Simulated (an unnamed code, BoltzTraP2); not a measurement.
**Band extrema and thermoelectric coefficients of PtBr2 (invented, rutile type)**

Wanted: the gap, valleys, effective masses and constant-relaxation-time transport of PtBr2 (invented, rutile type).

Program: the unnamed code. Level of theory: DFT LDA, scalar-relativistic, plane waves, PAW. Results are calculated unless marked as measured.

### Step 1. The starting structure

Symmetry: P4_2/mnm, No. 136, tetragonal system. Conventional cell: a = 6.287 Å, b = 6.287 Å, c = 4.087 Å, α = 90.00°, β = 90.00°, γ = 90.00°. Nearest to Pt lie 6 Br at 2.68 to 2.71 Å. Br has 3 Pt at 2.68 to 2.71 Å nearest. Farther neighbours and most contacts between anions are not listed.

### Step 2. A first look on a coarse mesh

A cheap first run: it tells metal from semiconductor and sets the mesh and the occupations of what follows.

File input.yaml:

```yaml
crystal:
  lattice:
    - [6.2872, 0.0, 0.0]
    - [0.0, 6.2872, 0.0]
    - [0.0, 0.0, 4.08668]
  atoms:
    - { symbol: Pt, position: [0.0, 0.0, 0.0] }
    - { symbol: Pt, position: [0.5, 0.5, 0.5] }
    - { symbol: Br, position: [0.305, 0.305, 0.0] }
    - { symbol: Br, position: [0.695, 0.695, 0.0] }
    - { symbol: Br, position: [0.805, 0.195, 0.5] }
    - { symbol: Br, position: [0.195, 0.805, 0.5] }
kpoints:
  mp_grid: { grid: [4, 4, 4] }
hamiltonian:
  xc: lda
scf:
  occupations: { method: gaussian, width: 0.1 }
output:
  forces: true
  stress: true
  eigenvalues: true
```

Started as:

```sh
$ dft run input.yaml --threads 4 --pin off --max-ram 9216MiB --backend cpu --events-out ev --progress --plain --runs-dir out
```

Numbers of over 12 decimals in the logs are rounded to 6 here.

Log:

```text
Engine: dft, x86_64-unknown-linux-gnu
Pseudopotentials: kind: paw
Pseudopotential: Pt, paw, valence charge 18, recommended cutoff 420 eV (normal), Pt.paw
Pseudopotential: Br, paw, valence charge 7, recommended cutoff 420 eV (normal), Br.paw
Functional definition: SPW92
  exchange = slater_x
  correlation = pw_c
Crystal: 6 atoms, lattice volume = 161.542 Å³
Basis set: ecut = 420 eV, 3169 PW (Γ)
Bands: 39, of which v1, the nominal top of the filled ones, is band 32 counted from 1 (31 counted from 0)
Symmetry: 16 space group operations
Space group: P42/mnm (ITA 136), of the structure as read, at distance tolerance 5.4e-5 Å
k-points: 18 of 64
Non-local potential: Pt, projectors of the file, l = 0: 3, l = 1: 2, l = 2: 2, l = 3: 1
Non-local potential: Br, projectors of the file, l = 0: 2, l = 1: 2, l = 2: 2
PAW form: soft (Blöchl's): semilocal exchange-correlation on the pseudo side does not see the compensation charge
PAW frozen core: Pt, regenerated for the run's functional, and the local potential with it (the file was generated under x = pbe(κ = 0.804, μ = 0.219515), c = pbe(β = 0.066725))
PAW frozen core: Br, regenerated for the run's functional, and the local potential with it (the file was generated under x = pbe(κ = 0.804, μ = 0.219515), c = pbe(β = 0.066725))
PAW one-centre angular grid: Pt, 590 points (default); XC on 64 Gauss nodes
PAW one-centre angular grid: Br, 110 points (default); XC on 64 Gauss nodes
Initial density: superposition of atomic densities (neutral atoms: chi_scale 0, normalization atom), corrected by the library's trained network
Initial wavefunctions: pseudopotential atomic-orbital guess
Functional: x = slater, c = lda
SCF iter   1: F=—  HF=-35265.214020 eV  |F-HF|=—  |Δ(HF+E_count)|=         —  Δρ=5.13e-3  dr2=2.22e-2  ethr=1.77e-3  ⟨swp⟩=7.6  Hψ=3114  notcnv=0
preconditioner: auto → LDOS  [metal: Δε(μ)=0.092 eV  Ē_g=8.855 eV  σ=0.100 eV  W_gap=0.48  n_scr=38 (ndim 8)  ℏωp=20.2 eV  f_vac=0.075  D(μ)=2.74/eV (n_scr^D=10)  β→1.0]
SCF iter   2: F=—  HF=-35265.213147 eV  |F-HF|=—  |Δ(HF+E_count)|=   8.73e-4  Δρ=1.32e-3  dr2=2.00e-3  ethr=3.47e-5  ⟨swp⟩=2.7  Hψ=1460  notcnv=0
SCF iter   3: F=—  HF=-35265.212680 eV  |F-HF|=—  |Δ(HF+E_count)|=   4.67e-4  Δρ=4.98e-4  dr2=4.54e-4  ethr=3.13e-6  ⟨swp⟩=2.0  Hψ=1213  notcnv=0
SCF iter   4: F=—  HF=-35265.212517 eV  |F-HF|=—  |Δ(HF+E_count)|=   1.63e-4  Δρ=1.86e-4  dr2=3.79e-5  ethr=7.10e-7  ⟨swp⟩=2.1  Hψ=1041  notcnv=0
SCF iter   5: F=—  HF=-35265.212498 eV  |F-HF|=—  |Δ(HF+E_count)|=   1.87e-5  Δρ=6.05e-5  dr2=3.44e-6  ethr=5.93e-8  ⟨swp⟩=2.9  Hψ=1338  notcnv=0
SCF iter   6: F=—  HF=-35265.212497 eV  |F-HF|=—  |Δ(HF+E_count)|=   9.68e-7  Δρ=1.51e-5  dr2=4.11e-7  ethr=5.38e-9  ⟨swp⟩=2.5  Hψ=1183  notcnv=0
SCF iter   7: F=-35265.212497 eV  HF=-35265.212497 eV  |F-HF|=3.43e-9  |Δ(HF+E_count)|=   9.65e-8  Δρ=3.01e-6  dr2=7.06e-9  ethr=1.56e-10  ⟨swp⟩=10.4  Hψ=3287  notcnv=0
SCF 1 converged in 7 iterations: F = -35265.212497 eV  dr2 = 7.06e-9
  greatest PAW one-centre occupation: 1.000 electrons in one spin orbital (limit 2), on the Pt atom at site 1 (counted from 0), in its partial waves of l = 0
SCF converged after 7 iterations
Free energy (F): -35265.212497 eV
Harris-Foulkes:  -35265.212497 eV  (|F-HF|=3.43e-9)
Internal energy: -35265.198819 eV  (E = F + TS)
E sigma→0 (E₀):  -35265.205658 eV
Entropy (-TS):   -0.013679 eV (-2.280 meV/atom)
Fermi energy:    6.501366 eV
--- Per-component energies (eV) ---
  E_band       = -847.780045
  E_kinetic    = 1798.222748
  E_local      = -6864.907082  (includes V_loc(G=0)·N_el)
  E_nonlocal   = 704.253766
  E_hartree    = 2583.011041
  E_xc         = -1554.591250
  E_vxc        = -1011.237346  (∫ρ·V_xc dr)
  E_paw        = -27000.389852  (= ΣΔE_a)
  E_vpaw       = -640.131797  (= ΣTr[D̂ρ^β])
  E_aug_tail   = 0.000312  (compensation charges beyond the density's cutoff)
  E_ewald      = -4932.552286
  E_core_change = 1.753784  (= ΣΔE_core)
  E_smearing   = -0.013679  (= −TS)
  E_closure    = 0.000000  (closes the sum)
  Σ components = -35265.212497   (vs F -35265.212497, Δ=0.00e0)
--- Forces (eV/Å), atoms counted from 1 ---
  atom   1  Pt     0.00000000    -0.00000000    -0.00000000
  atom   2  Pt    -0.00000000    -0.00000000    -0.00000000
  atom   3  Br     0.35287182     0.35287182     0.00000000
  atom   4  Br    -0.35287182    -0.35287182    -0.00000000
  atom   5  Br     0.35287182    -0.35287182     0.00000000
  atom   6  Br    -0.35287182     0.35287182    -0.00000000
  max |Σ_I F_I| component: 5.55e-17 eV/Å
--- Stress (GPa, compression-positive) ---
       -7.786947       0.000000      -0.000000
        0.000000      -7.786947       0.000000
       -0.000000       0.000000     -11.050596
  P = ⅓ Tr σ = -8.8748 GPa (-88.748 kbar)
--- Band table (eV; the first three rows and the last of 18) ---
  k-point 0: bands = [... 28 lower, 4.8206, 5.0936, 5.7213, 6.7773, 7.1634, 7.1634, 8.0881, 10.9811, ... 3 higher]
  k-point 1: bands = [... 28 lower, 5.2699, 5.5303, 5.5373, 6.4439, 6.4439, 6.7514, 8.7904, 11.0494, ... 3 higher]
  k-point 2: bands = [... 28 lower, 5.5515, 5.5515, 5.8624, 5.8624, 6.2031, 6.2031, 9.8702, 9.8702, ... 3 higher]
  k-point 17: bands = [... 28 lower, 5.2004, 5.2004, 6.2254, 6.2254, 6.2933, 6.2933, 9.0528, 9.0528, ... 3 higher]
```

The job ended after 1.3 s (4 threads of Intel Xeon Platinum 8488C (Sapphire Rapids), shared host; peak memory 0.54 GiB; 4.3 s of CPU time).

The column dr2 measures how far the density is from self-consistency, as an energy; F and HF (Harris–Foulkes) agree once it is small.

Numbers from this step:

* free energy: -35265.2125 eV
* energy at zero smearing: -35265.2057 eV
* smearing term TS: 0.01368 eV
* pressure: -8.875 GPa
* energy per atom: -5877.5343 eV
* volume per atom: 26.92 Å³
* gap on the ground-state mesh: 0 eV

Force by atom:

| atom | x (eV/Å) | y (eV/Å) | z (eV/Å) | size |
| --- | --- | --- | --- | --- |
| Pt1 | 0.000 | 0.000 | 0.000 | 0.000 |
| Pt2 | 0.000 | 0.000 | 0.000 | 0.000 |
| Br3 | 0.353 | 0.353 | 0.000 | 0.499 |
| Br4 | -0.353 | -0.353 | 0.000 | 0.499 |
| Br5 | 0.353 | -0.353 | 0.000 | 0.499 |
| Br6 | -0.353 | 0.353 | 0.000 | 0.499 |

The cell starts stretched (-8.9 GPa), and the mesh shows no gap.

### Step 3. Rough relaxation

The start is far from rest, so a rough relaxation on the coarse mesh comes first.

Changes to input.yaml since step 2:

```diff
@@ -13,3 +13,3 @@
 kpoints:
-  mp_grid: { grid: [4, 4, 4] }
+  mp_grid: { grid: [4, 4, 6] }
 hamiltonian:
@@ -22 +22,6 @@
   eigenvalues: true
+relax:
+  adjacent_minimum: "off"
+  f_tol: 0.05
+  max_steps: 80
+  cell: { stress_tol: 0.5 }
```

Log:

```text
[...]
Crystal: 6 atoms, lattice volume = 161.542 Å³
Basis set: ecut = 420 eV, 3169 PW (Γ)
Bands: 39, of which v1, the nominal top of the filled ones, is band 32 counted from 1 (31 counted from 0)
Symmetry: 16 space group operations
[...]
k-points: 24 of 96
[...]
SCF iter   1: F=—  HF=-35265.173395 eV  |F-HF|=—  |Δ(HF+E_count)|=         —  Δρ=5.61e-3  dr2=2.20e-2  ethr=1.77e-3  ⟨swp⟩=7.5  Hψ=4162  notcnv=0
[...]
SCF iter   6: F=-35265.172390 eV  HF=-35265.172390 eV  |F-HF|=6.59e-8  |Δ(HF+E_count)|=   7.62e-7  Δρ=7.73e-6  dr2=8.37e-8  ethr=1.56e-10  ⟨swp⟩=9.5  Hψ=4876  notcnv=0
SCF 1 converged in 6 iterations: F = -35265.172390 eV  dr2 = 8.37e-8
[...]
relax step   1: F+E_penalty+E_count = -35265.17238980 eV  Δ(F+E_penalty+E_count) = +0.000e0 eV  max|allowed force component| = 3.574e-1 eV/Å  Δτ_max = 0.0000 Å  P = -8.801 GPa  Ω = 161.542 Å³  (6 SCF iters, dr2 threshold 1.00e-7 eV, accepted)
Crystal: 6 atoms, lattice volume = 141.882 Å³
Basis set: ecut = 420 eV, 2769 PW (Γ)
[...]
iter 1 solved again at ethr=7.99e-5 eV; its pass at ethr=3.10e-3 eV (dr2=5.11e-2 eV) is discarded
[...]
SCF iter   6: F=-35265.869724 eV  HF=-35265.869724 eV  |F-HF|=8.26e-8  |Δ(HF+E_count)|=   2.54e-7  Δρ=8.03e-6  dr2=1.00e-7  ethr=9.37e-10  ⟨swp⟩=7.9  Hψ=4435  notcnv=0
SCF 2 converged in 6 iterations: F = -35265.869724 eV  dr2 = 1.00e-7
[...]
relax step   2: F+E_penalty+E_count = -35265.86972415 eV  Δ(F+E_penalty+E_count) = -6.973e-1 eV  max|allowed force component| = 1.230e-2 eV/Å  Δτ_max = 0.0419 Å  P = +0.015 GPa  Ω = 141.882 Å³  energy of the carried Pulay correction = +3.632e-3 eV  (6 SCF iters, dr2 threshold 6.00e-7 eV, accepted)
Crystal: 6 atoms, lattice volume = 141.829 Å³
Basis set: ecut = 420 eV, 2777 PW (Γ)
[...]
SCF iter   4: F=-35265.876564 eV  HF=-35265.876565 eV  |F-HF|=2.49e-7  |Δ(HF+E_count)|=   8.73e-6  Δρ=2.25e-5  dr2=4.18e-7  ethr=9.37e-10  ⟨swp⟩=6.2  Hψ=5265  notcnv=0
SCF 3 converged in 4 iterations: F = -35265.876564 eV  dr2 = 4.18e-7
relax step   3: F+E_penalty+E_count = -35265.87656437 eV  Δ(F+E_penalty+E_count) = -6.840e-3 eV  max|allowed force component| = 5.040e-2 eV/Å  Δτ_max = 0.0095 Å  P = +0.258 GPa  Ω = 141.829 Å³  energy of the carried Pulay correction = +3.642e-3 eV  (4 SCF iters, dr2 threshold 6.00e-7 eV, accepted)
[...]
relax step   4: F+E_penalty+E_count = -35265.88085650 eV  Δ(F+E_penalty+E_count) = -4.292e-3 eV  max|allowed force component| = 3.608e-2 eV/Å  Δτ_max = 0.0067 Å  P = +0.195 GPa  Ω = 142.532 Å³  energy of the carried Pulay correction = +3.504e-3 eV  (5 SCF iters, dr2 threshold 1.59e-7 eV, accepted)
[...]
SCF iter   4: F=-35265.876665 eV  HF=-35265.876665 eV  |F-HF|=3.25e-9  |Δ(HF+E_count)|=   6.68e-8  Δρ=2.49e-6  dr2=4.63e-9  ethr=9.37e-12  ⟨swp⟩=6.3  Hψ=5189  notcnv=0
SCF 5 converged in 4 iterations: F = -35265.876665 eV  dr2 = 4.63e-9
relax step   5: F+E_penalty+E_count = -35265.87666479 eV  Δ(F+E_penalty+E_count) = +4.192e-3 eV  max|allowed force component| = 3.573e-2 eV/Å  Δτ_max = 0.0000 Å  P = +0.203 GPa  Ω = 142.532 Å³  stress off target by 2.61e-1 GPa  SCF on the basis re-selected at this cell (its energy is not comparable with the rows above)  (4 SCF iters)
basis re-selected at this cell: Δ(F+E_penalty+E_count) = +4.192e-3 eV, ΔP = +0.008 GPa vs the last step (what re-selecting the basis moved, of the pressure what is left beyond the Pulay correction that the steps carried, after the strain that the cell walked since its last selection, with what the two solves' SCF thresholds leave and, on support functions, any second-order correction that the steps lacked; it is no measure of the basis error at this ecutwfc). The dense FFT grid was sized anew with the basis: this SCF ran on 45×45×27 points, the steps before it on 45×45×30, so part of this shift can come from that change (see relax.cell in the input reference). [rest of the remark cut]
SCF converged after 4 iterations
Free energy (F): -35265.876665 eV
[...]
Internal energy: -35265.865868 eV  (E = F + TS)
E sigma→0 (E₀):  -35265.871266 eV
Entropy (-TS):   -0.010797 eV (-1.800 meV/atom)
Fermi energy:    8.610239 eV
[...]
--- Forces (eV/Å), atoms counted from 1 ---
  atom   1  Pt     0.00000000    -0.00000000     0.00000000
  atom   2  Pt     0.00000000     0.00000000     0.00000000
  atom   3  Br     0.03573175     0.03573175     0.00000000
  atom   4  Br    -0.03573175    -0.03573175    -0.00000000
  atom   5  Br     0.03573175    -0.03573175     0.00000000
  atom   6  Br    -0.03573175     0.03573175    -0.00000000
  max |Σ_I F_I| component: 1.39e-17 eV/Å
--- Stress (GPa, compression-positive) ---
        0.261419      -0.000000      -0.000000
       -0.000000       0.261419      -0.000000
       -0.000000      -0.000000       0.085296
  P = ⅓ Tr σ = 0.2027 GPa (2.027 kbar)
--- Band table (eV; the first three rows and the last of 24) ---
  k-point 0: bands = [... 28 lower, 6.6289, 7.0784, 7.5899, 8.8979, 9.5323, 9.5323, 10.8002, 12.9627, ... 3 higher]
  k-point 1: bands = [... 28 lower, 6.8549, 7.1648, 7.4694, 8.9155, 8.9155, 9.0075, 11.1844, 13.3064, ... 3 higher]
  k-point 2: bands = [... 28 lower, 7.3010, 7.3010, 7.6223, 8.1798, 8.5249, 8.5249, 11.6208, 13.1622, ... 3 higher]
  k-point 23: bands = [... 28 lower, 7.1104, 7.1104, 8.0850, 8.0850, 8.5661, 8.5661, 11.3867, 11.3867, ... 3 higher]
--- Relaxed structure (4 steps of the walk, 4 accepted, 1 SCFs on fresh bases) ---
  F+E_penalty+E_count = -35265.87666479 eV   max|allowed force component| = 3.573e-2 eV/Å   (the final SCF, on the basis selected at the relaxed cell)
  cell:  # Å, volume = 142.5319 Å³
    - [6.106091, 0, 0]
    - [0, 6.106091, 0]
    - [0, 0, 3.822833]
  atoms:
    - { symbol: Pt, position: [0, -1.1496396620493433e-19, 0] }
    - { symbol: Pt, position: [0.5, 0.5, 0.5] }
    - { symbol: Br, position: [0.309400, 0.309400, 0] }
    - { symbol: Br, position: [0.690600, 0.690600, 0] }
    - { symbol: Br, position: [0.809400, 0.190600, 0.5] }
    - { symbol: Br, position: [0.190600, 0.809400, 0.5] }
```

The job ended after 8.5 s (4 threads; peak memory 0.59 GiB; 31 s of CPU time).

Step by step:

| step | energy less that of the first step (eV) | largest force component (eV/Å) | pressure (GPa) | volume (Å³) |
| --- | --- | --- | --- | --- |
| 1 | 0.0000 | 0.3574 | -8.80 | 161.54 |
| 2 | -0.6973 | 0.0123 | 0.01 | 141.88 |
| 3 | -0.7042 | 0.0504 | 0.26 | 141.83 |
| 4 | -0.7085 | 0.0361 | 0.20 | 142.53 |
| 5* | -0.7043 | 0.0357 | 0.20 | 142.53 |

Relaxation steps marked * repeat the geometry before them on a plane-wave basis chosen anew for their cell, so energy and pressure can jump there.

The run keeps the 16 symmetry operations that it works with, so distortions that break them were not tested.

| conventional cell, symmetrised | before | after | change |
| --- | --- | --- | --- |
| a (Å) | 6.287 | 6.106 | -2.9 % |
| b (Å) | 6.287 | 6.106 | -2.9 % |
| c (Å) | 4.087 | 3.823 | -6.5 % |
| volume (Å³/atom) | 26.92 | 23.76 | -11.8 % |

The atoms that moved most (Å, as changes of fractional coordinates times the final cell):

| atom | dx | dy | dz | length |
| --- | --- | --- | --- | --- |
| Br6 | -0.027 | 0.027 | 0.000 | 0.038 |
| Br5 | 0.027 | -0.027 | 0.000 | 0.038 |
| Br4 | -0.027 | -0.027 | 0.000 | 0.038 |
| Br3 | 0.027 | 0.027 | 0.000 | 0.038 |

This step gave:

| Quantity | Value |
| --- | --- |
| free energy | -35265.8767 eV |
| energy at zero smearing | -35265.8713 eV |
| smearing term TS | 0.01080 eV |
| pressure | 0.2027 GPa |
| energy per atom | -5877.6452 eV |
| volume per atom | 23.76 Å³ |

The relaxation ends with a largest force component of 0.036 eV/Å and a pressure of 0.20 GPa.

(Continued in part 2 of 4.)

[Launcher and loader lines and one remark on files are left out of these logs.]

[Logs are printed without paths, hosts, clocks, repeated set-up lines and the standing remarks that a program may print on its own settings, such as how far it seeks lower states.]

[Hosts, paths, dates, database ids (printed as entryN), source tags and the programs' standing remarks are cut or masked in the printed files.]
